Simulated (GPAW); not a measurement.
# 1T-CaCl2 monolayer in an electric field, part 2 of 2

Wanted: the out-of-plane polarisability of 1T-CaCl2 monolayer.

GPAW 26.7.0; GPAW, PAW setups; layer in a repeated cell with vacuum, relaxation of atoms and in-plane cell (the session's first sound run).

So far. Step 5 (In a field): The dipole is now -0.0292 e Å, against 4.6e-4 in the run without a field. Step 8 (Field on): The dipole is now 0.0292 e Å, against 4.6e-4 in the run without a field.

## (9) Field on

Level of this step: GPAW, PAW setups; slab in vacuum (GPAW).

Input file run.py:

```python
import json
import numpy as np
from ase import Atoms
from gpaw import GPAW, PW
from gpaw.external import ConstantElectricField

slab = Atoms(
    ['Cl', 'Ca', 'Cl'],
    positions=[
        [2.06978, 1.19499, 9.00000],
        [0.00000, 0.00000, 10.39942],
        [0.00000, 2.38997, 11.79884]],
    cell=[[4.13955, 0.0, 0.0], [-2.06978, 3.58496, 0.0], [0.0, 0.0, 20.7988]],
    pbc=[True, True, False])

slab.calc = GPAW(mode=PW(400), xc='PBE', kpts={'size': (9, 9, 1), 'gamma': True},
                 occupations={'name': 'fermi-dirac', 'width': 0.05}, nbands='160%',
                 convergence={'density': 1e-05}, maxiter=200,
                 poissonsolver={'dipolelayer': 'xy'},
                 external=ConstantElectricField(0.2, [0, 0, 1]),
                 symmetry={'tolerance': 1e-3}, txt='slab.txt')
result = {}
energy = slab.get_potential_energy()
fermi = slab.calc.get_fermi_level()
v = slab.calc.get_electrostatic_potential().mean((0, 1)) - fermi
n = slab.calc.get_pseudo_density().mean((0, 1))
L = slab.cell[2, 2]
z = np.arange(len(v)) * L / len(v)
low, high = slab.positions[:, 2].min(), slab.positions[:, 2].max()
below, above = np.interp([low - 6.8, high + 6.8], z, v)
slopes = [np.interp(x, z, np.gradient(v, z)) for x in (low - 6.8, high + 6.8)]
eps = np.array([[slab.calc.get_eigenvalues(k, s) for k in range(len(slab.calc.get_ibz_k_points()))]
                for s in range(slab.calc.get_number_of_spins())]) - fermi
top, bottom = eps[eps < 0].max(), eps[eps > 0].min()
dipole = slab.get_dipole_moment()[2]
print(f'energy {energy:.4f} eV, Fermi level {fermi:.4f} eV, dipole {dipole:.5f} e A')
print(f'potential 6.8 A off the faces, from the Fermi level: lower {below:.4f} eV, upper {above:.4f} eV')
print(f'slope of the potential there: lower {slopes[0]:.5f}, upper {slopes[1]:.5f} eV/A')
print(f'nearest levels on the mesh: {top:.4f} and {bottom:.4f} eV')
print('magnetic moment', round(slab.get_magnetic_moment(), 3))
result.update(energy=energy, fermi=fermi, dipole=dipole, below=below, above=above, slopes=slopes, edges=[top, bottom],
              z=z.tolist(), v=v.tolist(), n=n.tolist(), positions=slab.positions.tolist(),
              forces=slab.get_forces(apply_constraint=False).tolist(), moments=slab.get_magnetic_moments().tolist())
json.dump(result, open('result.json', 'w'))
```

Run with:

```sh
$ OMP_NUM_THREADS=1 OPENBLAS_NUM_THREADS=1 python run.py
```

Log:

```text
energy -12.7665 eV, Fermi level -3.4669 eV, dipole 0.05842 e A
potential 6.8 A off the faces, from the Fermi level: lower 6.1024 eV, upper 5.3900 eV
slope of the potential there: lower -0.00001, upper 0.00001 eV/A
nearest levels on the mesh: -2.4095 and 3.3947 eV
magnetic moment 0.0
```

Wall time 33 s (1 thread of AMD EPYC 7B13 (Zen 3), shared host); peak memory 0.31 GiB.

The dipole is now 0.0584 e Å, against 4.6e-4 in the run without a field.

## (10) Field on

run.py, as its differences from that of step 9:

```diff
@@ -19,3 +19,3 @@
                  poissonsolver={'dipolelayer': 'xy'},
-                 external=ConstantElectricField(0.2, [0, 0, 1]),
+                 external=ConstantElectricField(0.3, [0, 0, 1]),
                  symmetry={'tolerance': 1e-3}, txt='slab.txt')
```

Log:

```text
energy -12.7738 eV, Fermi level -3.4767 eV, dipole 0.08765 e A
potential 6.8 A off the faces, from the Fermi level: lower 6.2908 eV, upper 5.2221 eV
slope of the potential there: lower -0.00001, upper 0.00001 eV/A
nearest levels on the mesh: -2.3956 and 3.4020 eV
magnetic moment 0.0
```

The job ended after 30 s (1 thread; peak memory 0.31 GiB).

The dipole is now 0.0877 e Å, against 4.6e-4 in the run without a field.

## (11) The series

The members are put on one axis.

This step: induced dipole against applied field (GPAW 26.7.0).

The dipole along the normal by field:

| field (V/Å) | dipole along the normal (e·Å) |
| --- | --- |
| -0.200 | -0.0584 |
| -0.100 | -0.0292 |
| -0.050 | -0.0146 |
| 0.000 | 4.6e-4 |
| 0.050 | 0.0146 |
| 0.100 | 0.0292 |
| 0.200 | 0.0584 |
| 0.300 | 0.0877 |

## (12) A changed run

One more run, with changed settings.

This step: GPAW, PAW setups; slab in vacuum (GPAW 26.7.0).

run.py, as its differences from that of step 10:

```diff
@@ -4,3 +4,2 @@
 from gpaw import GPAW, PW
-from gpaw.external import ConstantElectricField
 
@@ -17,5 +16,4 @@
                  occupations={'name': 'fermi-dirac', 'width': 0.05}, nbands='160%',
-                 convergence={'density': 1e-05}, maxiter=200,
+                 convergence={'density': 1e-05}, maxiter=6,
                  poissonsolver={'dipolelayer': 'xy'},
-                 external=ConstantElectricField(0.3, [0, 0, 1]),
                  symmetry={'tolerance': 1e-3}, txt='slab.txt')
```

Log:

```text
gpaw.KohnShamConvergenceError
```

It took 9.3 s on 1 thread; peak memory 0.21 GiB.

No converged result was reached; the numbers in the log don't describe the system.

The fault put into the input: too few SCF iterations (maxiter = 6).

## (13) Outcome

* work function, upper and lower face (Fermi level placed in the gap by the smearing): 5.413 and 5.418 eV
* ionisation energy from the upper face (highest filled level on the mesh): 8.16 eV
* electron affinity from the upper face (lowest empty Kohn-Sham level on the mesh): 2.35 eV
* dipole along the normal: 4.6e-4 e Å
* induced dipole per field: 0.292 e Å per V/Å
* out-of-plane polarisability per area, α/(ε0 A): 3.56 Å

**Reading.** The field induces 0.292 e Å per V/Å, a polarisable thickness α/(ε0 A) of 3.56 Å beside 2.80 Å between the outermost nuclei. A perfect conductor would give the distance between its two image planes; a dielectric of thickness t gives t(1 - 1/ε). The levels nearest the Fermi level on the mesh lie 5.81 eV apart, so the slab is gapped there: the smearing puts the Fermi level inside the gap, and from either face the ionisation energy is the work function plus 2.7 eV. Both are Kohn-Sham levels on the mesh, and semilocal gaps are too small, so the affinity tends to come out too large and the ionisation energy too small. The induced dipole is linear in the field over this range. The starting lattice was a guess from atomic radii; the relaxation moved it by 10 %. The small printed dipole stands for a step of -5.6 meV from the lower to the upper face, and the probes find -5.3 meV; values this small are near the numerical noise of both. The layer's cell and atoms come from the relaxation; spin-orbit coupling and temperature are left out.

[Logs are printed without paths, hosts, clocks, repeated set-up lines and the standing remarks that a program may print on its own settings, such as how far it seeks lower states.]

[Hosts, paths, dates, database ids (printed as entryN), source tags and the programs' standing remarks are cut or masked in the printed files.]
